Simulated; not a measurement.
## What other settings do to the phonons of AlN (model cell, started as CsCl type)

Aim: a phonon run on AlN (model cell, started as CsCl type) at the usual settings, then tests of other inputs against it.

Method: DFT LDA, scalar-relativistic, plane waves, PAW; PAW set soft_1.

Most raw output is cut from this account.

The structure was built from a prototype and need not be the compound's stable phase.

**1. The starting structure**

The structure is cubic, space group Pm-3m (No. 221). Conventional cell: a = 2.570 Å, b = 2.570 Å, c = 2.570 Å, α = 90.00°, β = 90.00°, γ = 90.00°. Nearest to Al lie 8 N at 2.23 Å. N has 8 Al at 2.23 Å nearest. Farther neighbours and most contacts between anions are not listed.

Structure file:

```cif
data_structure
_symmetry_space_group_name_H-M 'P 1'
_symmetry_Int_Tables_number 1
_cell_length_a 2.5698
_cell_length_b 2.5698
_cell_length_c 2.5698
_cell_angle_alpha 90.000
_cell_angle_beta 90.000
_cell_angle_gamma 90.000
_cell_volume 16.97
loop_
_atom_site_label
_atom_site_type_symbol
_atom_site_fract_x
_atom_site_fract_y
_atom_site_fract_z
_atom_site_occupancy
Al1 Al 0.00000 0.00000 0.00000 1
N2 N 0.50000 0.50000 0.50000 1
```

**2. Modes at Γ**

The cell comes from relaxations at this level that are not shown. The zone centre comes first: it holds the modes that light can see, as far as symmetry allows. No field response is asked, since the mesh shows no gap.

input.yaml

```yaml
crystal:
  lattice:
    - [2.569778269, 0.0, 0.0]
    - [0.0, 2.569778269, 0.0]
    - [0.0, 0.0, 2.569778269]
  atoms:
    - { symbol: Al, position: [0.0, 0.0, 0.0] }
    - { symbol: "N", position: [0.5, 0.5, 0.5] }
kpoints:
  mp_grid: { grid: [16, 16, 16] }
hamiltonian:
  xc: lda
  pseudopotentials: { kind: paw, paw: { folder: soft_1 }, xc_functional: pbe }
scf:
  occupations: { method: methfessel_paxton, width: 0.2 }
output:
  eigenvalues: true
phonons:
  method: dfpt
```

Started as:

```console
$ dft run input.yaml --threads 4 --pin off --max-ram 10240MiB --backend cpu --events-out ev --progress --plain --runs-dir out
```

Wall time 4.2 s (4 threads of Arm Neoverse V1, shared host); peak memory 0.42 GiB; 14 s of CPU time.

This step gave:

```
volume per atom                                         : 8.485 Å³
gap on the k-mesh                                       : 0 eV
sum-rule residual before enforcement                    : 1.53e-4 eV/Å²
point group                                             : m-3m
highest optical mode at the zone centre (no LO-TO term) : -269.8 cm⁻¹
lowest optical zone-centre mode                         : -269.8 cm⁻¹
```

Patterns of degenerate modes are one choice out of their space. Modes at Γ, with each element's share of the kinetic energy (negative means imaginary):

| mode | frequency (cm⁻¹) | symmetry | Al % | N % |
| --- | --- | --- | --- | --- |
| 1 | -269.8 | T1u | 34 | 66 |
| 2 | -269.8 | T1u | 34 | 66 |
| 3 | -269.8 | T1u | 34 | 66 |
| 4 | 0.0 | acoustic | 66 | 34 |
| 5 | 0.0 | acoustic | 66 | 34 |
| 6 | 0.0 | acoustic | 66 | 34 |

Displacements in mode 2 (-269.8 cm⁻¹), the largest set to 1:
```
Al1  0.00  0.00 -0.52
N2   0.00  0.00  1.00
```

Before it was imposed, the acoustic sum rule was missed by 1.5e-4 eV/Å². Small misses are needed for a sound result but don't prove that mesh and cutoff are converged. The lowest optical mode is imaginary, 269.8i cm⁻¹, so the energy falls along it.

**3. Response at finite wavevector**

Stability and thermal properties need the whole zone. Linear response on a 4×4×4 q mesh gives force constants as far as a supercell of that size would.

input.yaml, as its differences from that of step 2:

```diff
@@ -19 +19,8 @@
   method: dfpt
+  qmesh: [4, 4, 4]
+  temperatures: { t_max: 1000, t_step: 50 }
+  qpath:
+    path:
+      - [[0.0, 0.0, 0.0], [0.0, 0.5, 0.0], [0.5, 0.5, 0.0], [0.0, 0.0, 0.0], [0.5, 0.5, 0.5], [0.0, 0.5, 0.0]]
+      - [[0.5, 0.5, 0.5], [0.5, 0.5, 0.0]]
+    npoints: 10
```

Elapsed: 97 s, on 4 threads; peak memory 0.99 GiB; 6.2 min of CPU time.

This step gave:

* sum-rule residual before enforcement: 1.48e-4 eV/Å²
* lowest frequency on the path: -1120 cm⁻¹
* highest frequency on the path or at a solved wavevector: 593.4 cm⁻¹
* lowest mode on the q mesh (acoustic modes at Γ apart): -1120 cm⁻¹

Frequencies (cm⁻¹) solved at each irreducible wavevector; negative means imaginary. Frequencies by wavevector, by row:

| q in reciprocal lattice units | star | mode 1 | mode 2 | mode 3 | mode 4 | mode 5 | mode 6 |
| --- | --- | --- | --- | --- | --- | --- | --- |
| 0 0 0 | 1 | -269.8 | -269.8 | -269.8 | 0 | 0 | 0 |
| 0 0 0.25 | 6 | -387.4 | -387.4 | -164.7 | -164.7 | 327.2 | 431.5 |
| 0 0 -0.5 | 3 | -561.6 | -561.6 | -221.8 | -221.8 | 479.3 | 593.4 |
| 0 0.25 0.25 | 12 | -496.9 | -196 | 167.2 | 252.8 | 412.9 | 435.2 |
| 0 0.25 -0.5 | 12 | -706.9 | -224.8 | -152 | 207.1 | 507.5 | 559.2 |
| 0 -0.5 -0.5 | 3 | -1120 | -233.9 | 316.8 | 316.8 | 519.8 | 519.8 |
| 0.25 0.25 0.25 | 8 | -140 | -62.5 | -62.5 | 341.8 | 341.8 | 478.7 |
| 0.25 0.25 -0.5 | 12 | -366.8 | -319.5 | 181.5 | 194.8 | 480.6 | 518.1 |
| 0.25 -0.5 -0.5 | 6 | -522.5 | 198.9 | 276.4 | 276.4 | 470.3 | 470.3 |
| -0.5 -0.5 -0.5 | 1 | 246.1 | 246.1 | 246.1 | 368.9 | 368.9 | 368.9 |

Symmetry leaves 10 wavevectors to solve. The lowest mode among them, the acoustic zeros apart, lies at q = (0, -0.5, -0.5) and is imaginary, 1120.0i cm⁻¹, so the energy falls along it.

**4. Test: SCF threshold 0.001 eV**

The change under test: SCF threshold 0.001 eV. Left out, the threshold of a response run is 1e-10 eV or tighter, since second derivatives need a tighter ground state than energies do; the typed value is looser. Against the base run the input also has a 2×2×2 q mesh and a cap on SCF iterations.

input.yaml, as its differences from that of step 3:

```diff
@@ -15,2 +15,4 @@
   occupations: { method: methfessel_paxton, width: 0.2 }
+  max_iter: 80
+  convergence: { dr2_threshold: 0.001 }
 output:
@@ -19,3 +21,3 @@
   method: dfpt
-  qmesh: [4, 4, 4]
+  qmesh: [2, 2, 2]
   temperatures: { t_max: 1000, t_step: 50 }
```

Run time: 17 s. Hardware: 4 threads; peak memory 0.51 GiB; 62 s of CPU time.

The run finished. A setting was moved off its sound value on purpose, so it serves as a test and not as the result.

The fault put into the input: an SCF threshold too loose for phonons.

**5. Test: a typed displacement of 0.0005 Å**

The change under test: a typed displacement of 0.0005 Å. A short step drowns in force noise and a long one picks up anharmonic terms. Against the base run the input also has finite displacements, to which this key belongs, in place of linear response, in a 2×2×2 supercell.

input.yaml, as its differences from that of step 4:

```diff
@@ -15,4 +15,2 @@
   occupations: { method: methfessel_paxton, width: 0.2 }
-  max_iter: 80
-  convergence: { dr2_threshold: 0.001 }
 output:
@@ -20,4 +18,4 @@
 phonons:
-  method: dfpt
-  qmesh: [2, 2, 2]
+  method: fd
+  supercell: [2, 2, 2]
   temperatures: { t_max: 1000, t_step: 50 }
@@ -28 +26,2 @@
     npoints: 10
+  amplitude: 0.0005
```

Elapsed: 18 s, on 4 threads; peak memory 0.61 GiB; 71 s of CPU time.

This step gave:

* atoms in the supercell: 16
* sum-rule residual before enforcement: 3.44e-4 eV/Å²
* highest frequency on the path or at a solved wavevector: 593.3 cm⁻¹

Patterns of degenerate modes are one choice out of their space. Modes at Γ, with each element's share of the kinetic energy (negative means imaginary):

(Unchanged from step 2.)

With finite displacements and a typed displacement of 0.0005 Å in place of linear response, the modes at Γ move by less than 0.1 cm⁻¹.

**6. Test: first element's mass doubled**

The change under test: first element's mass doubled. Force constants stay, and frequencies scale with the masses. Against the base run the input also has a 2×2×2 q mesh.

input.yaml, as its differences from that of step 5:

```diff
@@ -18,4 +18,4 @@
 phonons:
-  method: fd
-  supercell: [2, 2, 2]
+  method: dfpt
+  qmesh: [2, 2, 2]
   temperatures: { t_max: 1000, t_step: 50 }
@@ -26,2 +26,2 @@
     npoints: 10
-  amplitude: 0.0005
+  masses: [{ species: Al, mass: 53.963 }]
```

It took 17 s on 4 threads; peak memory 0.51 GiB.

This step gave:

* sum-rule residual before enforcement: 1.48e-4 eV/Å²
* highest frequency on the path or at a solved wavevector: 593.4 cm⁻¹
* highest optical mode at the zone centre (no LO-TO term): -245.6 cm⁻¹
* lowest optical zone-centre mode: -245.6 cm⁻¹

Frequencies (cm⁻¹) solved at each irreducible wavevector; negative means imaginary. Frequencies by wavevector, by row:

| q in reciprocal lattice units | star | mode 1 | mode 2 | mode 3 | mode 4 | mode 5 | mode 6 |
| --- | --- | --- | --- | --- | --- | --- | --- |
| 0 0 0 | 1 | -245.6 | -245.6 | -245.6 | 0 | 0 | 0 |
| 0 0 -0.5 | 3 | -561.6 | -561.6 | -156.8 | -156.8 | 338.9 | 593.4 |
| 0 -0.5 -0.5 | 3 | -1120 | -165.4 | 239.4 | 239.4 | 486.4 | 486.4 |
| -0.5 -0.5 -0.5 | 1 | 246.1 | 246.1 | 246.1 | 260.9 | 260.9 | 260.9 |

With first element's mass doubled the modes at Γ move by up to 24.1 cm⁻¹.

**7. Outcome**

```
highest optical mode at the zone centre (no LO-TO term), base                             : -270 cm⁻¹
lowest optical zone-centre mode, base                                                     : -270 cm⁻¹
highest optical mode at the zone centre (no LO-TO term), a typed displacement of 0.0005 Å : -270 cm⁻¹
lowest optical zone-centre mode, a typed displacement of 0.0005 Å                         : -270 cm⁻¹
highest optical mode at the zone centre (no LO-TO term), first element's mass doubled     : -246 cm⁻¹
lowest optical zone-centre mode, first element's mass doubled                             : -246 cm⁻¹
```

Of the tests that ran, the largest move (24.1 cm⁻¹) comes with first element's mass doubled. With SCF threshold 0.001 eV the modes at Γ move by less than 0.1 cm⁻¹, so here the doubtful setting does no harm at these points. The program converged the ground state far past the typed threshold, as a response run does, so the frequencies hardly move; the sum-rule residuals can still show it. With finite displacements and a typed displacement of 0.0005 Å in place of linear response, the modes at Γ move by less than 0.1 cm⁻¹. With first element's mass doubled the modes at Γ move by up to 24.1 cm⁻¹. The base run itself has imaginary modes: it ran to its end, but the structure is not a minimum. With no gap, or one that is small against the smearing, the frequencies hang on the k mesh and the smearing, most of all near Kohn anomalies. A semilocal functional can close a gap that the real compound would have, so the metallic treatment may be an artefact of the level. The PAW files were made for PBE and serve the other functionals too. The starting cell was built on a prototype and not taken from a measurement, so the phase need not exist. These are harmonic frequencies at zero temperature: anharmonic shifts, linewidths and thermal expansion are left out.

[Logs are printed without paths, hosts, clocks, repeated set-up lines and the standing remarks that a program may print on its own settings, such as how far it seeks lower states.]

[Hosts, paths, dates, database ids (printed as entryN), source tags and the programs' standing remarks are cut or masked in the printed files.]
